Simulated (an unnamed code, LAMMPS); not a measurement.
# A ladder of settings on glassy 32SiO2-46B2O3-11MgO-11CaO (mol %) (137 atoms), part 2 of 2

One fixed geometry of glassy 32SiO2-46B2O3-11MgO-11CaO (mol %) (137 atoms) is solved on a ladder of settings. A setting counts as converged where the r.m.s. difference of forces stays under 1 % of the r.m.s. force.

unnamed code; Kohn-Sham DFT, PBE, PAW (set soft_2), plane waves.

The cell: 12 Si, 34 B, 4 Mg, 4 Ca and 83 O. The quench rate of 30 K/ps far exceeds what a furnace or splat quench reaches. The network of bonds at the start is that of the classical potential that made the cell. Only the Γ point is sampled in the main run, in a cell whose shortest periodic width is 12 Å.

So far. Step 9 (Support functions low): Forces differ from the reference by 1.2 meV/Å r.m.s., 0.10 % of their size, well within a tolerance of 1 %; the energy by -5.2 meV/atom. It took 2.9 min and 12 cycles; the reference's time can't be set against it, since the two runs asked for unlike analyses. Step 10 (With accuracy = "high" and scf.algorithm = …): Forces differ from the reference by 0.005 meV/Å r.m.s., 4.0e-4 % of their size, well within a tolerance of 1 %.

## 12. The reference in detail (continued)

Valence density in the bc plane at fractional x = 0.204, with atoms of Si and B and Mg and Ca and O within 0.2 Å of it. It is the smooth field of the valence electrons, not physical close to the nuclei.

Ten steps, logarithmic in the rise over the least value, from '0' (0 e/Å³) to '9' (21 e/Å³), each cell a mean:
```
000000000011100000112221001245421
000000000000000000122211001477631
000000000000000000245531001366520
000000000000000000257641000122210
000000000000000000245531000000000
012210000000000000012222221000000
123320000000000000001235652100000
122210000000000000000246763111221
322210000133210000000125553224564
323332101466530000000012221135776
223554212567631000000001110124554
013565211355420000000001121111211
001343211121100111000000111100000
001222334321001222100000110000000
133332345531001232100014531000000
356642234421001122100048972122212
456531111100001123211137862234332
333210000000001233311111111233332
211000000000001122211000000112222
100000000000000011000000000000111
000000000112110000011110000000000
000000001244320000124431000000000
110000001356531000135542000000000
110000001244320000124432000011111
```
Columns run along b (11.7 Å), rows up along c (11.7 Å). Atoms in or near the plane, at fractional coordinates: Si at (0.80, 0.57), B at (0.98, 0.27), Mg at (0.73, 0.34), Ca at (0.33, 0.56), O at (0.73, 0.68), O at (0.93, 0.60), O at (0.88, 0.92).

Electrostatic potential energy in the bc plane at fractional x = 0.204, with atoms of Si and B and Mg and Ca and O within 0.2 Å of it. With pseudopotentials it is smooth inside the atoms' cores, unlike the true potential.

Ten even steps from '0' (-43 eV) to '9' (10 eV), each cell a mean:
```
999999999999999999864468999854689
999999999999999999865568999600279
999999999999999999863478999832589
999999999999999999930169999998999
999999999999999999964478999999999
999999999999999999998878899999999
998999999999999999998873248999999
877899999988889999999960017899999
512689998765678999999985334576335
512689987300158899999998510033002
877436887200047899999998400025436
998324888522468999999998742368999
999867888877889999999998877789999
999863466789999999999888788899999
987763442389999989999863357899999
731268876799999888898740016899988
332389999999998755788851037877731
068999999999998755789987678987610
589999999999999888899999999999853
999999999999999999999999999999998
999999999988899999999999999999999
999999999965789999997579999999999
999999999831489999983259999999999
999999999965799999875578999999999
```
Columns run along b (11.7 Å; values clipped at the 3rd and 97th percentile), rows up along c (11.7 Å). Atoms in or near the plane, at fractional coordinates: Si at (0.80, 0.57), B at (0.98, 0.27), Mg at (0.73, 0.34), Ca at (0.33, 0.56), O at (0.73, 0.68), O at (0.93, 0.60), O at (0.88, 0.92).

Mean Löwdin charges: B +0.62, Ca +1.81, Mg +1.66, O -0.58, Si +1.76 e (they miss 1.0 % of the electrons, so they add up to more than the cell's charge). The largest share in the top eV of filled states is O p (97 % of the projected weight), and in the lowest eV of empty states B p (49 % of the projected weight).

## 13. Structure statistics

These statistics describe the geometry on which the runs were made.

Density 2.36 g/cm³, 11.78 Å³ an atom.

g(r), total and by pair (bins of 0.2 Å):

```csv
r (Å),total,O-O,O-B,O-Si,O-Ca,O-Mg,B-B
1.30,1.92,0.00,6.40,0.00,0.00,0.00,0.00
1.50,1.85,0.00,5.79,1.04,0.00,0.00,0.00
1.70,1.19,0.00,0.25,10.47,0.00,0.00,0.00
1.90,0.11,0.00,0.00,0.00,0.00,3.03,0.00
2.10,0.14,0.00,0.00,0.00,0.00,4.00,0.00
2.30,0.69,1.50,0.04,0.00,2.51,1.14,0.00
2.50,1.38,2.98,0.15,0.00,3.84,0.62,1.03
2.70,1.06,1.66,0.18,0.00,1.07,0.54,2.60
2.90,0.85,0.60,0.38,0.37,1.41,0.69,0.97
3.10,0.80,0.96,0.70,0.55,0.60,0.19,0.22
3.30,1.03,0.87,1.57,0.89,1.05,0.53,0.40
3.50,1.10,0.79,1.48,1.75,0.00,0.96,1.00
3.70,1.22,0.75,1.85,1.46,0.57,1.26,0.90
3.90,1.19,0.82,1.57,2.10,0.26,1.68,1.02
4.10,1.09,0.81,1.16,1.46,1.60,2.19,1.72
4.30,0.90,0.92,0.80,0.84,1.46,0.63,1.38
4.50,1.02,1.33,0.76,0.51,2.00,0.86,0.82
4.70,1.08,1.42,0.78,0.73,0.88,0.97,1.52
4.90,0.92,1.10,0.79,0.54,0.89,0.32,1.06
5.10,1.00,1.16,0.82,1.00,0.82,0.89,0.81
5.30,0.96,0.90,0.98,0.85,0.90,1.11,1.07
5.50,0.91,0.89,1.04,0.85,0.57,1.02,0.63
5.70,0.95,0.74,1.14,1.35,0.83,1.07,0.72
```

The surroundings of B41, which bears the longest force, nearest first, numbered as they follow in the input and with coordinates relative to it.

| atom | x | y | z | distance (Å) | Löwdin charge (e) | Fx | Fy | Fz (eV/Å) |
| --- | --- | --- | --- | --- | --- | --- | --- | --- |
| B41 | 0.00 | 0.00 | 0.00 | 0.00 | 0.58 | -5.02 | -0.38 | -0.78 |
| O105 | 0.63 | -0.71 | 1.00 | 1.38 | -0.61 | 1.64 | 0.55 | 0.51 |
| O91 | -1.32 | -0.15 | -0.44 | 1.40 | -0.76 | 2.43 | 0.72 | 0.67 |
| O130 | 0.79 | 1.05 | -0.52 | 1.41 | -0.46 | 1.84 | -0.26 | -0.25 |
| B27 | 0.89 | 1.87 | -1.61 | 2.62 | 0.64 | -0.97 | 1.82 | -0.83 |
| Si8 | 0.83 | -2.04 | 1.95 | 2.94 | 1.80 | -1.27 | -0.93 | -1.81 |
| Ca54 | 2.97 | -0.05 | -0.59 | 3.03 | 1.82 | 1.35 | -0.58 | 1.45 |
| O113 | 0.97 | -1.41 | -2.55 | 3.07 | -0.44 | -1.35 | 1.21 | -0.22 |

## 14. Results

| Quantity | Value |
| --- | --- |
| free energy per atom | -548.2654 eV/atom |
| pressure | -3.275 GPa |
| r.m.s. force component | 1.139 eV/Å |
| gap (highest filled to lowest empty level) | 2.663 eV |
| wall time of the 8 DFT runs | 18 min |

What this shows: Tightening the reference moves its forces by 0.087 % with a cutoff of 600 eV and 0.18 % with the k-mesh 2×2×2, within the tolerance. Of the other numerical variants, accuracy = "high" and scf.algorithm = "density_mixing" (4.0e-4 %), support functions medium (0.098 %), support functions low (0.10 %) and cutoff 350 eV (0.88 %) stay within 1 % of the reference. The change to r2SCAN+rVV10 (500 eV) moves the forces by 105 meV/Å r.m.s. (9.2 %). At 137 atoms the fastest of the runs at a preset level, support functions low, takes roughly 4.4 times the time of plane waves (whose run also made extra analyses, so the like-for-like ratio is larger), in 12 SCF cycles against 11. Differences between support functions and plane waves include what basis error the plane-wave run still has.

Between filled and empty levels lie 2.66 eV (at Γ alone); a semilocal functional tends to put such gaps too low. In a disordered cell it changes from sample to sample, and tail or defect levels can set it.

What to keep in mind: The force components of 1.1 eV/Å r.m.s. reflect the temperature of the frame as well as the gap between the generating potential and DFT. The stress is far from hydrostatic: its diagonal is -5.6, -2.3, -2.0 GPa, compression counted positive. The pressure of -3.3 GPa is that of one thermal frame, in which the classical model's bond lengths enter as well as the volume, without the kinetic term.

Wall times in the study that this comes from, which may hold more runs than are used here (Ca4Mg4Si12B34O83, 137 atoms), on shared hosts:

| program | run | level | k-mesh | cutoff | hardware | runs | wall time |
| --- | --- | --- | --- | --- | --- | --- | --- |
| unnamed code | SCF and DOS | PBE | 1×1×1 | 420 eV | 4 threads of Arm Neoverse V2 | 2 | 39 to 40 s each |
| unnamed code | SCF and DOS | PBE | 2×2×2 | 420 eV | 4 threads of Arm Neoverse V2 | 1 | 6 min |
| unnamed code | SCF and DOS | PBE | 1×1×1 | 600 eV | 4 threads of Arm Neoverse V2 | 1 | 57 s |
| unnamed code | SCF and DOS | PBE | 1×1×1 | 350 eV | 4 threads of Arm Neoverse V2 | 1 | 28 s |
| unnamed code | SCF and DOS | r2SCAN+rVV10 | 1×1×1 | 500 eV | 4 threads of Arm Neoverse V2 | 1 | 2.7 min |
| unnamed code | SCF and DOS | PBE, medium-accuracy support functions | 1×1×1 | 464 eV | 4 threads of Arm Neoverse V2 | 1 | 3.2 min |
| unnamed code | SCF and DOS | PBE, low-accuracy support functions | 1×1×1 | 420 eV | 4 threads of Arm Neoverse V2 | 1 | 2.9 min |

[Logs are printed without paths, hosts, clocks, repeated set-up lines and the standing remarks that a program may print on its own settings, such as how far it seeks lower states.]

[Hosts, paths, dates, database ids (printed as entryN), source tags and the programs' standing remarks are cut or masked in the printed files.]
